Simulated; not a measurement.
# HfRe in the Bh ordering: lattice stability ahead of a resistivity run, part 2 of 3

Question: is the lattice of HfRe in the Bh ordering stable, and if so, what are its coupling constant and resistivity?

DFT PBEsol, scalar-relativistic, plane waves, PAW.

So far. Step 2 (Rough relaxation): The largest force is now zero by symmetry and the largest stress component 0.22 GPa. The relaxed cell has a = 3.131, c = 4.170 Å (conventional setting).

The structure was built from a prototype and need not be the compound's stable phase.

## Step 3: Relaxation

The structure is brought to rest under this functional.

Contents of input.yaml:

```yaml
crystal:
  lattice:
    - [3.1306636756, -3.0402e-06, 0.0]
    - [-1.5653292049, 2.7112357939, 0.0]
    - [0.0, 0.0, 4.1696036508]
  atoms:
    - { symbol: Hf, position: [0.3333333333, 0.6666666667, 0.25] }
    - { symbol: Re, position: [0.6666666667, 0.3333333333, 0.75] }
kpoints:
  mp_grid: { grid: [12, 12, 8] }
hamiltonian:
  xc: pbesol
scf:
  occupations: { method: gaussian, width: 0.1 }
output:
  forces: true
  stress: true
  eigenvalues: true
  write_density: true
  write_potential: true
  elf: true
  volumetric_format: npy
relax:
  adjacent_minimum: "off"
  f_tol: 0.005
  max_steps: 80
  cell: { stress_tol: 0.05 }
```

Launch:

```console
dft run input.yaml --threads 4 --pin off --max-ram 8192MiB --backend cpu --events-out ev --progress --plain --runs-dir out
```

Numbers of over 12 decimals in the logs are rounded to 6 here.

The program printed:

```text
[the first part of the log is left out]
  E_xc         = -699.511380
  E_vxc        = -570.861431  (∫ρ·V_xc dr)
  E_paw        = -15340.731159  (= ΣΔE_a)
  E_vpaw       = 1268.944912  (= ΣTr[D̂ρ^β])
  E_aug_tail   = -0.000078  (compensation charges beyond the density's cutoff)
  E_ewald      = -6932.291420
  E_core_change = 1.484353  (= ΣΔE_core)
  E_smearing   = -0.009675  (= −TS)
  E_closure    = 0.000000  (closes the sum)
  Σ components = -26334.726574   (vs F -26334.726574, Δ=0.00e0)
[...]
--- Stress (GPa, compression-positive) ---
       -0.002362      -0.000000       0.000000
        0.000000      -0.002362       0.000000
        0.000000       0.000000      -0.004602
  P = ⅓ Tr σ = -0.0031 GPa (-0.031 kbar)
--- Band table (eV; the first three rows and the last of 95) ---
[...]
--- Relaxed structure (5 steps of the walk, 5 accepted, 1 SCFs on fresh bases) ---
[...]
cell:  # Å, volume = 35.2064 Å³
    - [3.099637, -3.010075562855967e-6, 0.0]
    - [-1.549816, 2.684366, 0.0]
    - [0.0, 0.0, 4.231253]
  atoms:
    - { symbol: Hf, position: [0.333333, 0.666667, 0.250000] }
    - { symbol: Re, position: [0.666667, 0.333333, 0.750000] }
```

Wall time 12 s (4 threads of Arm Neoverse V2, shared host); peak memory 0.45 GiB; 47 s of CPU time.

Step by step:

| step | energy less that of the first step (eV) | largest force component (eV/Å) | pressure (GPa) | volume (Å³) |
| --- | --- | --- | --- | --- |
| 1 | 0.0000 | 0.0000 | 0.00 | 35.39 |
| 2 | -0.0015 | 0.0000 | 1.71 | 34.78 |
| 3 | -0.0035 | 0.0000 | -2.21 | 35.57 |
| 4 | -0.0067 | 0.0000 | -0.13 | 35.22 |
| 5 | -0.0068 | 0.0000 | 0.00 | 35.21 |
| 6 | -0.0067 | 0.0000 | 0.00 | 35.21 |

The log counts 1 steps on a newly chosen plane-wave basis, not all of them marked here; energy and pressure can jump at such steps.

| conventional cell, symmetrised | before | after | change |
| --- | --- | --- | --- |
| a (Å) | 3.131 | 3.100 | -1.0 % |
| b (Å) | 3.131 | 3.100 | -1.0 % |
| c (Å) | 4.170 | 4.231 | +1.5 % |
| volume (Å³/atom) | 17.70 | 17.60 | -0.5 % |

The relaxed structure:

```xyz
2
Lattice="3.0996 0.0000 0.0000 -1.5498 2.6844 0.0000 0.0000 0.0000 4.2313" Properties=species:S:1:pos:R:3 pbc="T T T"
Hf    0.0000    1.7896    1.0578
Re    1.5498    0.8948    3.1734
```

Numbers from this step:

```
pressure        : -0.003109 GPa
volume per atom : 17.60 Å³
```

ELF in the ac plane at fractional y = 0.333, with atoms of Re within 0.2 Å of it. It is the smooth field of the valence electrons, not physical close to the nuclei.

Ten even steps from '0' (0.15) to '9' (0.74):
```
3333333333333333
2344332357777642
1244322589999963
1234212699779983
0134202798437983
0134202798437983
1234212699779983
1244322589999963
2344332357777642
3333333333333333
3211123332112233
1000012343333443
0000001244444431
0011100135665420
0133210025665310
0244310024665300
0244310024665300
0133210025665310
0011100135665420
0000001244444431
1000012343333443
3211123332112233
```
Columns run along a (3.1 Å), rows up along c (4.2 Å). Atoms in or near the plane, at fractional coordinates: Re at (0.67, 0.75).

Electrostatic potential energy in the ac plane at fractional y = 0.333, with atoms of Re within 0.2 Å of it. With pseudopotentials it is smooth inside the atoms' cores, unlike the true potential.

Ten even steps from '0' (-51 eV) to '9' (23 eV):
```
9999999887666789
9999998764334578
9999998632111357
8999997420000136
8999986310000025
8999986310000025
8999997420000136
9999998632111357
9999998764334578
9999999887666789
9999999998888999
9999999999999999
9888899999999999
8888889999999999
8777788999999999
8777778999999998
8777778999999998
8777788999999999
8888889999999999
9888899999999999
9999999999999999
9999999998888999
```
Columns run along a (3.1 Å; values clipped at the 3rd and 97th percentile), rows up along c (4.2 Å). Atoms in or near the plane, at fractional coordinates: Re at (0.67, 0.75).

Valence density in the ac plane at fractional y = 0.333, with atoms of Re within 0.2 Å of it. It is the smooth field of the valence electrons, not physical close to the nuclei.

Ten even steps from '_' (0.2 e/Å³) to '@' (6.9 e/Å³):
```
__________________........______
________________..----==--::..__
______________..--**####**==::__
______________::++%%@@@@@@**--..
____________..--**@@@@@@@@%%==..
____________..--**@@@@@@@@%%==..
______________::++%%@@@@@@**--..
______________..--**####**==::__
________________..----==--::..__
__________________........______
________________________________
________________________________
________________________________
________________________________
____......______________________
__........______________________
__........______________________
____......______________________
________________________________
________________________________
________________________________
________________________________
```
Columns run along a (3.1 Å), rows up along c (4.2 Å). Atoms in or near the plane, at fractional coordinates: Re at (0.67, 0.75).

The largest force is now zero by symmetry and the largest stress component 0.0046 GPa.

## Step 4: Tight relaxation

No force is left; the cell is relaxed once more with another smearing and tight thresholds.

Contents of input.yaml:

```yaml
crystal:
  lattice:
    - [3.0996372291, -3.0101e-06, 0.0]
    - [-1.5498160078, 2.684366088, 0.0]
    - [0.0, 0.0, 4.2312534322]
  atoms:
    - { symbol: Hf, position: [0.3333333333, 0.6666666667, 0.25] }
    - { symbol: Re, position: [0.6666666667, 0.3333333333, 0.75] }
kpoints:
  mp_grid: { grid: [12, 12, 8] }
hamiltonian:
  xc: pbesol
scf:
  occupations: { method: methfessel_paxton, width: 0.2 }
output:
  forces: true
  stress: true
  eigenvalues: true
relax:
  adjacent_minimum: "off"
  f_tol: 0.001
  max_steps: 60
  cell: { stress_tol: 0.01 }
```

The program printed:

```text
[the first part of the log is left out]
  E_xc         = -699.511947
  E_vxc        = -570.862571  (∫ρ·V_xc dr)
  E_paw        = -15340.733171  (= ΣΔE_a)
  E_vpaw       = 1268.944446  (= ΣTr[D̂ρ^β])
  E_aug_tail   = -0.000078  (compensation charges beyond the density's cutoff)
  E_ewald      = -6932.180837
  E_core_change = 1.484353  (= ΣΔE_core)
  E_smearing   = -0.000502  (= −TS)
  E_closure    = 0.000000  (closes the sum)
  Σ components = -26334.722348   (vs F -26334.722348, Δ=0.00e0)
[...]
--- Stress (GPa, compression-positive) ---
       -0.004627      -0.000000       0.000000
       -0.000000      -0.004627       0.000000
        0.000000       0.000000      -0.004918
  P = ⅓ Tr σ = -0.0047 GPa (-0.047 kbar)
--- Band table (eV; the first three rows and the last of 95) ---
[...]
--- Relaxed structure (3 steps of the walk, 3 accepted, 1 SCFs on fresh bases) ---
[...]
cell:  # Å, volume = 35.2081 Å³
    - [3.100347, -3.0107465913772375e-6, 0.0]
    - [-1.550171, 2.684980, 0.0]
    - [0.0, 0.0, 4.229519]
  atoms:
    - { symbol: Hf, position: [0.333333, 0.666667, 0.250000] }
    - { symbol: Re, position: [0.666667, 0.333333, 0.750000] }
```

The job ended after 7.1 s (4 threads; peak memory 0.44 GiB; 26 s of CPU time).

Little changed from the start: no atom moved by 0.005 Å and no cell edge by 0.1 %.

This step gave:

| Quantity | Value |
| --- | --- |
| pressure | -0.004724 GPa |

The largest force is now zero by symmetry and the largest stress component 0.0049 GPa, small enough for phonons.

## Step 5: Lattice stability: q 2×2×1, k 6×6×4

Couplings are defined for a stable lattice alone, so phonons come first.

Contents of input.yaml:

```yaml
crystal:
  lattice:
    - [3.1003465042, -3.0107e-06, 0.0]
    - [-1.5501706447, 2.6849803386, 0.0]
    - [0.0, 0.0, 4.229518635]
  atoms:
    - { symbol: Hf, position: [0.3333333333, 0.6666666667, 0.25] }
    - { symbol: Re, position: [0.6666666667, 0.3333333333, 0.75] }
kpoints:
  mp_grid: { grid: [6, 6, 4] }
hamiltonian:
  xc: pbesol
scf:
  occupations: { method: methfessel_paxton, width: 0.2 }
output:
  eigenvalues: true
phonons:
  method: dfpt
  qmesh: [2, 2, 1]
  temperatures: { t_max: 1000, t_step: 50 }
  qpath:
    path:
      - [[0.0, 0.0, 0.0], [0.5, 0.0, 0.0], [0.33333333, 0.33333333, 0.0], [0.0, 0.0, 0.0], [0.0, 0.0, 0.5], [0.5, 0.0, 0.5], [0.33333333, 0.33333333, 0.5], [0.0, 0.0, 0.5]]
      - [[0.5, 0.0, 0.5], [0.5, 0.0, 0.0]]
      - [[0.33333333, 0.33333333, 0.5], [0.33333333, 0.33333333, 0.0]]
    npoints: 10
```

The program printed:

```text
[...]
Crystal: 2 atoms, lattice volume = 35.208 Å³
Basis set: ecut = 420 eV, 687 PW (Γ), exchange–correlation on 48×48×60 points (8 copies of the dense FFT grid, shifted against one another)
Bands: 25, of which v1, the nominal top of the filled ones, is band 21 counted from 1 (20 counted from 0)
Symmetry: 12 space group operations
k-points: 21 of 144 (time reversal used)
[...]
SCF iter   1: F=—  HF=-26334.746049 eV  |F-HF|=—  |Δ(HF+E_count)|=         —  Δρ=1.33e-2  dr2=6.83e-2  ethr=1.77e-3  ⟨swp⟩=4.4  Hψ=1854  notcnv=0
[...]
SCF iter  10: F=-26334.732142 eV  HF=-26334.732142 eV  |F-HF|=1.46e-11  |Δ(HF+E_count)|=  1.31e-10  S|Δr|=    0.00e0  Δρ=1.16e-7  dr2=5.22e-12  ethr=1.00e-12  ⟨swp⟩=6.4  Hψ=2536  notcnv=0
SCF 1 converged in 10 iterations: F = -26334.732142 eV  dr2 = 5.22e-12
[...]
phonons: the bands overlap, so this run is a metal and interpolates without the dipole-dipole term. If the crystal is really an insulator or semiconductor, its LO-TO splitting is missing
NSCF: frozen V_eff on 21 k-points
[...]
DFPT response loops at q = (0, 0, 0) (fractional): preconditioner auto → Kerker (q_TF=auto, 2.798 Å⁻¹) (partly filled bands, converged f_vac=0.000); β = 1.00, the filter's whole step (`scf.mixing.beta` (0.50) is not read by the response loops under this deck's `scf.mixing.preconditioner`; to damp them name `kerker` or `kerker_dos`, under which they read `scf.mixing.beta`, and type it under 1.00, their step now; both keys bind the ground state too); Broyden in place of MSR1
[...]
SCF converged after 10 iterations
Stability not checked: this state was not tested for a lower state beside it, because cold or Methfessel-Paxton smearing, or corrected tetrahedra, fill the levels in a way that the test cannot read (fill_not_monotonic; see scf.lower_state_search)
Free energy (F): -26334.732142 eV
[...]
Internal energy: -26334.731749 eV  (E = F + TS)
E sigma→0 (E₀):  -26334.732044 eV
Entropy (-TS):   -0.000393 eV (-0.196 meV/atom)
Fermi energy:    22.400747 eV
[...]
--- Band table (eV; the first three rows and the last of 21) ---
  k-point 0: bands = [... 17 lower, 21.2988, 21.2988, 22.3679, 22.3679, 24.0876, 24.0876, 24.3058, 25.2832]
  k-point 1: bands = [... 17 lower, 20.9031, 20.9031, 22.0886, 22.0886, 22.8588, 24.4222, 24.9372, 24.9372]
  k-point 2: bands = [... 17 lower, 20.8047, 20.8047, 21.5091, 21.5091, 21.5222, 23.6600, 26.4483, 26.4483]
  k-point 20: bands = [... 17 lower, 19.7404, 19.9533, 20.8535, 22.3235, 24.0913, 24.3627, 24.7174, 27.5447]
--- Phonons (Γ-DFPT): 4 representative perturbations + reference (Σ response iterations 12) ---
  ASR residual: 6.620e-5 → 0.000e0 eV/Å²; symmetrization residual: 9.022e-6 eV/Å²
  ASR residual per site (eV/Å²): 6.62e-5 4.60e-5
  Γ frequencies (cm⁻¹): -71.69 -71.69 0.00 0.00 0.00 120.58
--- Phonons (arbitrary-q DFPT): 2 irreducible q on the 2×2×1 mesh ---
  q = [0.0000, 0.0000, 0.0000] (star 1, of the zone-centre solve; hermiticity 1.85e-6, symmetrization 9.26e-7): -71.69 -71.69 -0.00 0.00 0.00 120.58
  q = [0.0000, -0.5000, 0.0000] (star 3, 6 solved perturbations in 318 linear systems a pass and spin channel, the states on 60 of 144 k-point pairs; hermiticity 7.93e-7, symmetrization 4.97e-6): -76.49 43.05 98.23 99.17 130.43 182.71
  sum rule: each row above includes the acoustic sum rule's correction from the zone centre's row sums; it moved no ω² by more than (0.32 cm⁻¹)²
  mesh force constants: q→R imaginary residual 1.52e-17; ASR residual 6.620e-5 → 0.000e0 eV/Å²; symmetrization residual 8.882e-15 eV/Å²
  interpolated dispersion: 93 rows × 6 modes
  density of states and harmonic sums: on the 24×24×15 q-mesh, interpolated from the force constants of a 2×2×1 supercell (no non-analytic term)
  largest difference from the sums on the solved wave vectors: F 2.03e-1 eV, S 2.79e-4 and C_V 7.70e-5 eV/K
  zero-point energy: 0.029529 eV/cell   skipped modes (ω ≤ 0): 582, of them read as no rigid motion or as one in doubt: 579 (1.122e0 modes/cell left out, lowest -76.49 cm⁻¹)   left out of the sums: 1.87e-1 of the cell's modes: C_V's classical limit lies that fraction below 3 k_B per atom; for a crystal, a wire or a layer, F and S can be off by more, and a phonons.interpolated_qmesh denser along its periods is the remedy for the sampling
```

Wall time 12 s (4 threads); peak memory 0.53 GiB; 43 s of CPU time.

Numbers from this step:

* share of imaginary modes in the plain interpolation between solved wavevectors: 0.1865
* highest frequency, solved or plainly interpolated: 182.7 cm⁻¹

Solved on the 2×2×1 mesh alone; all other wavevectors are interpolated, and an axis with one point has no dispersion of its own. The phonon branches at the labelled points (cm⁻¹):

| point | branch 1 | branch 2 | branch 3 | branch 4 | branch 5 | branch 6 |
| --- | --- | --- | --- | --- | --- | --- |
| Γ | -72 | -72 | 0 | 0 | 0 | 121 |
| halfway | -69 | 25 | 55 | 64 | 126 | 127 |
| M | -76 | 43 | 98 | 99 | 130 | 183 |
| halfway | -54 | 63 | 86 | 122 | 123 | 176 |
| K | 44 | 60 | 84 | 111 | 153 | 159 |
| halfway | -58 | 35 | 45 | 90 | 126 | 137 |
| Γ | -72 | -72 | 0 | 0 | 0 | 121 |
| halfway | -66 | -66 | -27 | -27 | 46 | 111 |
| A | -51 | -51 | -50 | -50 | 84 | 86 |
| halfway | -60 | 54 | 63 | 85 | 97 | 123 |
| L | -68 | 84 | 92 | 102 | 109 | 181 |
| halfway | -44 | 84 | 92 | 110 | 117 | 174 |
| H | 60 | 60 | 84 | 111 | 153 | 153 |
| halfway | -54 | 68 | 76 | 85 | 100 | 134 |
| A | -51 | -51 | -50 | -50 | 84 | 86 |
| jump to L | -68 | 84 | 92 | 102 | 109 | 181 |
| halfway | -73 | 62 | 95 | 101 | 123 | 182 |
| M | -76 | 43 | 98 | 99 | 130 | 183 |
| jump to H | 60 | 60 | 84 | 111 | 153 | 153 |
| halfway | 52 | 60 | 84 | 111 | 153 | 156 |
| K | 44 | 60 | 84 | 111 | 153 | 159 |

The phonon branches as a text plot (rows in cm⁻¹):

```
    177 |      ****                      ****           ****
    166 |     *    *****                *    * **
    156 |               *                     *  **         *****
    145 |    *      **                 *     * *
    134 |     **** *  *  *                                 *
    123 |*****    *   *********       *         *        **
    112 |         ****    *    **        ********* *    *   *****
    102 |      ***      *        *   *******      *     ****
     91 |        **      * *      ****  *** *     ********
     80 |  * **    ***            ** **************** ***   *****
     69 |    *     * ***  *      *  *  *       *         *
     58 |   *     * *  **       *     *       *    *        *****
     48 | *     **      ** *         *             *      **  ***
     37 |  *  **    *    *     *     *       * *     *
     26 |** **       *    * *                       *
     15 |* *              *** *     *
      4 |**                 **
     -6 |                     *
    -17 |                      *    *           *
    -28 |          *  *         *                    *
    -39 |  *               *     * *             *   **
    -50 |              **         ***       *     * ****
    -60 | *       *      ***    **   ***   *       *
    -71 |*********          ****        ***             ****
         Γ      M   K        Γ    A       L   H       A|L  M|H  K
```

Lowest modes at the softest wavevector of the mesh. The modes at q = (0.500, 0.000, 0.000) (shares of kinetic energy by element, %) (negative means imaginary):

| mode | frequency (cm⁻¹) | Hf % | Re % |
| --- | --- | --- | --- |
| 1 | -76.5 | 8 | 92 |
| 2 | 43.0 | 66 | 34 |
| 3 | 98.2 | 92 | 8 |
| 4 | 99.2 | 3 | 97 |
| 5 | 130.4 | 34 | 66 |
| 6 | 182.7 | 97 | 3 |

Displacements in mode 1 (-76.5 cm⁻¹), the largest set to 1, in the home cell:
```
Hf1  0.17 -0.29  0.00
Re2  0.58 -1.00  0.00
```

Displacements in mode 2 (43.0 cm⁻¹), the largest set to 1, in the home cell:
```
Hf1 0.00 0.00 1.00
Re2 0.00 0.00 0.71
```

Among the solved wavevectors the lowest mode, translations apart, is -76.5 cm⁻¹, imaginary.

(Part 2 of 3 ends here.)

[Logs are printed without paths, hosts, clocks, repeated set-up lines and the standing remarks that a program may print on its own settings, such as how far it seeks lower states.]

[Hosts, paths, dates, database ids (printed as entryN), source tags and the programs' standing remarks are cut or masked in the printed files.]
